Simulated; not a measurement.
# Doped leads and a thin layer: GaN/AlN, part 2 of 4

Wanted: conductance against doping for GaN/AlN. The lead is GaN wurtzite(0001) and the layer set into it AlN wurtzite(0001), on a common net of side 3.22 Å (+0.0 % and +2.9 % against typed lattice constants near PBE's). Layer spacings come from each crystal relaxed along the normal on that net, and the joins take bond lengths estimated from both crystals. The first steps treat the bulk crystals alone.

PBE DFT, plane waves, PAW files (the session's first sound run).

So far. Step 3 (The bulk crystal and its band edges, strain 0, crystal …): The searched edges give 1.71 eV, as on the mesh.

## (4) Relaxing along the normal, strain 0.0288, crystal AlN wurtzite(0001)

System of this step: AlN. The structure is hexagonal, space group P6_3mc (No. 186). The conventional cell has a = 3.220 Å, b = 3.220 Å, c = 4.919 Å, α = 90.00°, β = 90.00°, γ = 120.00°. Al has 4 N at 1.88 to 1.95 Å nearest. Nearest to N lie 4 Al at 1.88 to 1.95 Å. Farther neighbours and most contacts between anions are not listed.

The crystal is held to the common net and relaxed along the normal.

Input file input.yaml:

```yaml
crystal:
  lattice:
    - [3.22, 0.0, 0.0]
    - [-1.61, 2.7886018002, 0.0]
    - [0.0, 0.0, 4.9189584665]
  atoms:
    - { symbol: Al, position: [0.3333333333, 0.6666666667, 0.0] }
    - { symbol: "N", position: [0.3333333333, 0.6666666667, 0.382] }
    - { symbol: Al, position: [0.6666666667, 0.3333333333, 0.5] }
    - { symbol: "N", position: [0.6666666667, 0.3333333333, 0.882] }
kpoints:
  mp_grid: { grid: [8, 8, 6] }
scf:
  occupations: { method: fixed }
  max_iter: 120
hamiltonian:
  xc: pbe
output: {}
relax:
  f_tol: 0.01
  max_steps: 40
  cell: { fix: [a, b, angles] }
```

Command:

```bash
> dft run input.yaml --threads 4 --pin off --max-ram 16384MiB --backend cpu --events-out ev --progress --plain --runs-dir out
```

Numbers of over 12 decimals in the logs are rounded to 6 here.

The log of the run:

```text
[...]
Crystal: 4 atoms, lattice volume = 44.169 Å³
Basis set: ecut = 420 eV, 881 PW (Γ), exchange–correlation on 48×48×72 points (8 copies of the dense FFT grid, shifted against one another)
Bands: 12, of which v1, the nominal top of the filled ones, is band 8 counted from 1 (7 counted from 0)
Symmetry: 12 space group operations
[...]
k-points: 40 of 384 (time reversal used)
[...]
SCF iter   1: F=—  HF=-1848.398419 eV  |F-HF|=—  |Δ(HF+E_count)|=         —  Δρ=9.55e-4  dr2=1.32e-4  ethr=1.77e-3  ⟨swp⟩=5.0  Hψ=2657  notcnv=0  defer=66
[...]
SCF iter   6: F=-1848.398560 eV  HF=-1848.398560 eV  |F-HF|=8.50e-11  |Δ(HF+E_count)|=   1.39e-8  Δρ=4.68e-7  dr2=4.17e-11  ethr=4.09e-11  ⟨swp⟩=1.3  Hψ=1440  notcnv=0
SCF 1 converged in 6 iterations: F = -1848.398560 eV  dr2 = 4.17e-11
[...]
relax step   1: F+E_penalty+E_count = -1848.39855961 eV  Δ(F+E_penalty+E_count) = +0.000e0 eV  max|allowed force component| = 4.831e-1 eV/Å  Δτ_max = 0.0000 Å  P = -6.469 GPa  Ω = 44.169 Å³  fix = [a, b, alpha, beta, gamma]  reactions: a -12.121, b -12.121 GPa  (6 SCF iters, dr2 threshold 1.00e-7 eV, accepted)
Crystal: 4 atoms, lattice volume = 44.246 Å³
[...]
SCF iter   4: F=-1848.407153 eV  HF=-1848.407153 eV  |F-HF|=2.11e-8  |Δ(HF+E_count)|=   2.97e-6  Δρ=4.68e-5  dr2=3.58e-7  ethr=2.50e-9  ⟨swp⟩=3.0  Hψ=1893  notcnv=0
SCF 2 converged in 4 iterations: F = -1848.407153 eV  dr2 = 3.58e-7
relax step   2: F+E_penalty+E_count = -1848.40715300 eV  Δ(F+E_penalty+E_count) = -8.593e-3 eV  max|allowed force component| = 3.456e-1 eV/Å  Δτ_max = 0.0042 Å  P = -6.957 GPa  Ω = 44.246 Å³  energy of the carried Pulay correction = -2.236e-4 eV  fix = [a, b, alpha, beta, gamma]  reactions: a -12.002, b -12.002 GPa  (4 SCF iters, dr2 threshold 4.00e-7 eV, accepted)
Crystal: 4 atoms, lattice volume = 44.273 Å³
[...]
SCF iter   5: F=-1848.416899 eV  HF=-1848.416899 eV  |F-HF|=7.24e-8  |Δ(HF+E_count)|=   4.60e-7  Δρ=2.78e-5  dr2=2.23e-7  ethr=2.50e-9  ⟨swp⟩=2.0  Hψ=1691  notcnv=0
SCF 3 converged in 5 iterations: F = -1848.416899 eV  dr2 = 2.23e-7
relax step   3: F+E_penalty+E_count = -1848.41689888 eV  Δ(F+E_penalty+E_count) = -9.746e-3 eV  max|allowed force component| = 3.468e-2 eV/Å  Δτ_max = 0.0128 Å  P = -7.475 GPa  Ω = 44.273 Å³  energy of the carried Pulay correction = -3.030e-4 eV  fix = [a, b, alpha, beta, gamma]  reactions: a -11.379, b -11.379 GPa  (5 SCF iters, dr2 threshold 4.00e-7 eV, accepted)
[...]
relax step   4: F+E_penalty+E_count = -1848.41699194 eV  Δ(F+E_penalty+E_count) = -9.307e-5 eV  max|allowed force component| = 2.996e-3 eV/Å  Δτ_max = 0.0014 Å  P = -7.535 GPa  Ω = 44.280 Å³  energy of the carried Pulay correction = -3.217e-4 eV  fix = [a, b, alpha, beta, gamma]  reactions: a -11.315, b -11.315 GPa  (4 SCF iters, dr2 threshold 2.78e-7 eV, accepted)
[...]
relax step   5: F+E_penalty+E_count = -1848.41728933 eV  Δ(F+E_penalty+E_count) = -2.974e-4 eV  max|allowed force component| = 2.910e-3 eV/Å  Δτ_max = 0.0000 Å  P = -7.519 GPa  Ω = 44.280 Å³  fix = [a, b, alpha, beta, gamma]  reactions: a -11.309, b -11.309 GPa  stress off target by 6.06e-2 GPa on what of the cell is left free  SCF on the basis re-selected at this cell (its energy is not comparable with the rows above)  (5 SCF iters)
[...]
relax step   6: F+E_penalty+E_count = -1848.41727264 eV  Δ(F+E_penalty+E_count) = +1.669e-5 eV  max|allowed force component| = 6.308e-5 eV/Å  Δτ_max = 0.0001 Å  P = -7.543 GPa  Ω = 44.286 Å³  energy of the carried Pulay correction = -1.812e-5 eV  fix = [a, b, alpha, beta, gamma]  reactions: a -11.313, b -11.313 GPa  (4 SCF iters, dr2 threshold 9.18e-9 eV, accepted)
[...]
SCF iter   4: F=-1848.417288 eV  HF=-1848.417288 eV  |F-HF|=3.64e-12  |Δ(HF+E_count)|=  5.07e-10  Δρ=1.57e-7  dr2=3.45e-12  ethr=1.00e-12  ⟨swp⟩=2.3  Hψ=1761  notcnv=0
SCF 7 converged in 4 iterations: F = -1848.417288 eV  dr2 = 3.45e-12
relax step   7: F+E_penalty+E_count = -1848.41728795 eV  Δ(F+E_penalty+E_count) = -1.531e-5 eV  max|allowed force component| = 5.615e-5 eV/Å  Δτ_max = 0.0000 Å  P = -7.543 GPa  Ω = 44.286 Å³  fix = [a, b, alpha, beta, gamma]  reactions: a -11.313, b -11.313 GPa  stress off target by 1.71e-3 GPa on what of the cell is left free  SCF on the basis re-selected at this cell (its energy is not comparable with the rows above)  (4 SCF iters)
[...]
SCF converged after 4 iterations
Free energy (F): -1848.417288 eV
[...]
Internal energy: -1848.417288 eV  (E = F + TS)
E sigma→0 (E₀):  -1848.417288 eV
Fermi energy:    6.784317 eV
[...]
--- Forces (eV/Å), atoms counted from 1 ---
  atom   1  Al    -0.00000000    -0.00000000    -0.00005895
  atom   2  N     -0.00000000     0.00000000     0.00005334
  atom   3  Al     0.00000000     0.00000000    -0.00005895
  atom   4  N      0.00000000    -0.00000000     0.00005334
  max |Σ_I F_I| component: 1.12e-5 eV/Å
--- Stress (GPa, compression-positive) ---
      -11.313053      -0.000000       0.000000
        0.000000     -11.313053       0.000000
        0.000000       0.000000      -0.001708
  P = ⅓ Tr σ = -7.5426 GPa (-75.426 kbar)
--- Relaxed structure (5 steps of the walk, 5 accepted, 2 SCFs on fresh bases) ---
[...]
cell:  # Å, volume = 44.2859 Å³
    - [3.220000, 0, 0.0]
    - [-1.610000, 2.788602, 0.0]
    - [0.0, 0.0, 4.932003]
  atoms:
    - { symbol: Al, position: [0.333333, 0.666667, -0.00373539] }
    - { symbol: N, position: [0.333333, 0.666667, 0.385735] }
    - { symbol: Al, position: [0.666667, 0.333333, 0.496265] }
    - { symbol: N, position: [0.666667, 0.333333, 0.885735] }
```

It took 3.7 s on 4 threads of Arm Neoverse V1, shared host; peak memory 0.39 GiB; 13 s of CPU time.

The steps of the relaxation:

```
step  energy less that of the first step (eV)  largest force component (eV/Å)  pressure (GPa)  volume (Å³)
   1                                   0.0000                          0.4831           -6.47        44.17
   2                                  -0.0086                          0.3456           -6.96        44.25
   3                                  -0.0183                          0.0347           -7.48        44.27
   4                                  -0.0184                          0.0030           -7.53        44.28
  5*                                  -0.0187                          0.0029           -7.52        44.28
   6                                  -0.0187                          0.0001           -7.54        44.29
  7*                                  -0.0187                          0.0001           -7.54        44.29
```

Relaxation steps marked * repeat the geometry before them on a plane-wave basis chosen anew for their cell, so energy and pressure can jump there.

The run keeps the 12 symmetry operations that it works with, so distortions that break them were not tested.

```csv
"conventional cell, symmetrised",before,after,change
a (Å),3.220,3.220,+0.0 %
b (Å),3.220,3.220,+0.0 %
c (Å),4.919,4.932,+0.3 %
volume (Å³/atom),11.04,11.07,+0.3 %
```

The atoms that moved most (Å, as changes of fractional coordinates times the final cell):

| atom | dx | dy | dz | length |
| --- | --- | --- | --- | --- |
| N2 | 0.000 | 0.000 | 0.018 | 0.018 |
| Al1 | 0.000 | 0.000 | -0.018 | 0.018 |
| Al3 | 0.000 | 0.000 | -0.018 | 0.018 |
| N4 | 0.000 | 0.000 | 0.018 | 0.018 |

Final coordinates:

```xyz
4
Lattice="3.2200 0.0000 0.0000 -1.6100 2.7886 0.0000 0.0000 0.0000 4.9320" Properties=species:S:1:pos:R:3 pbc="T T T"
Al    0.0000    1.8591   -0.0184
N     0.0000    1.8591    1.9024
Al    1.6100    0.9295    2.4476
N     1.6100    0.9295    4.3685
```

Numbers from this step:

* free energy: -1848.4173 eV
* Fermi energy: 6.784 eV
* pressure: -7.543 GPa

The relaxation ends with a largest force component of 5.6e-5 eV/Å.

## (5) Band edges, strain 0.0288, crystal AlN wurtzite(0001)

The band edges of the next crystal.

Input file input.yaml:

```yaml
crystal:
  lattice:
    - [3.22, 0.0, 0.0]
    - [-1.61, 2.7886018002, 0.0]
    - [0.0, 0.0, 4.9320034759]
  atoms:
    - { symbol: Al, position: [0.3333333333, 0.6666666667, -0.0037353949] }
    - { symbol: "N", position: [0.3333333333, 0.6666666667, 0.3857353949] }
    - { symbol: Al, position: [0.6666666667, 0.3333333333, 0.4962646051] }
    - { symbol: "N", position: [0.6666666667, 0.3333333333, 0.8857353949] }
kpoints:
  mp_grid: { grid: [12, 12, 6] }
  band_path: { path: [VBM, CBM], npoints: 24 }
scf:
  occupations: { method: fixed }
  max_iter: 120
hamiltonian:
  xc: pbe
output:
  eigenvalues: true
checkpoint:
  write: AlN.run
  compress: false
  write_wavefunctions: false
```

The log of the run:

```text
[...]
Crystal: 4 atoms, lattice volume = 44.286 Å³
Basis set: ecut = 420 eV, 881 PW (Γ)
Bands: 12, of which v1, the nominal top of the filled ones, is band 8 counted from 1 (7 counted from 0)
Symmetry: 12 space group operations
[...]
k-points: 76 of 864 (time reversal used)
[...]
SCF iter   1: F=—  HF=-1848.417220 eV  |F-HF|=—  |Δ(HF+E_count)|=         —  Δρ=9.58e-4  dr2=1.38e-4  ethr=1.77e-3  ⟨swp⟩=5.1  Hψ=5059  notcnv=0  defer=121
[...]
SCF iter   6: F=-1848.417589 eV  HF=-1848.417589 eV  |F-HF|=1.74e-10  |Δ(HF+E_count)|=   1.23e-8  Δρ=6.51e-7  dr2=8.86e-11  ethr=3.72e-11  ⟨swp⟩=3.7  Hψ=4944  notcnv=0
SCF 1 converged in 6 iterations: F = -1848.417589 eV  dr2 = 8.86e-11
[...]
SCF converged after 6 iterations
Free energy (F): -1848.417589 eV
[...]
Internal energy: -1848.417589 eV  (E = F + TS)
E sigma→0 (E₀):  -1848.417589 eV
Fermi energy:    6.784214 eV
[...]
--- Band table (eV; the first three rows and the last of 76) ---
  k-point 0: bands = [... 4 lower, 5.5088, 6.2712, 6.2712, 6.7842, 10.2541, 12.3362, 16.8823, 16.8823]
  k-point 1: bands = [... 4 lower, 5.5566, 6.1715, 6.2168, 6.2168, 10.7629, 12.4325, 16.7931, 16.8461]
  k-point 2: bands = [... 4 lower, 5.6899, 5.6899, 6.0715, 6.0715, 11.6893, 12.5873, 16.4600, 16.8941]
  k-point 75: bands = [... 4 lower, 2.9127, 2.9127, 5.9675, 5.9675, 13.9749, 13.9749, 14.2040, 14.2040]
```

Elapsed: 2.2 s, on 4 threads; peak memory 0.4 GiB; 7.9 s of CPU time.

This step gave:

- free energy: -1848.4176 eV
- gap on the k-mesh: 3.470 eV
- gap on path: 3.470 eV, by band count; negative where bands overlap

Levels at VBM (eV): -5.81, -1.28, -1.28, -0.51, -0.51, 0.00, 3.47, 5.55.

The searched edges give 3.47 eV, as on the mesh.

(Part 2 of 4 ends here.)

[Logs are printed without paths, hosts, clocks, repeated set-up lines and the standing remarks that a program may print on its own settings, such as how far it seeks lower states.]

[Hosts, paths, dates, database ids (printed as entryN), source tags and the programs' standing remarks are cut or masked in the printed files.]
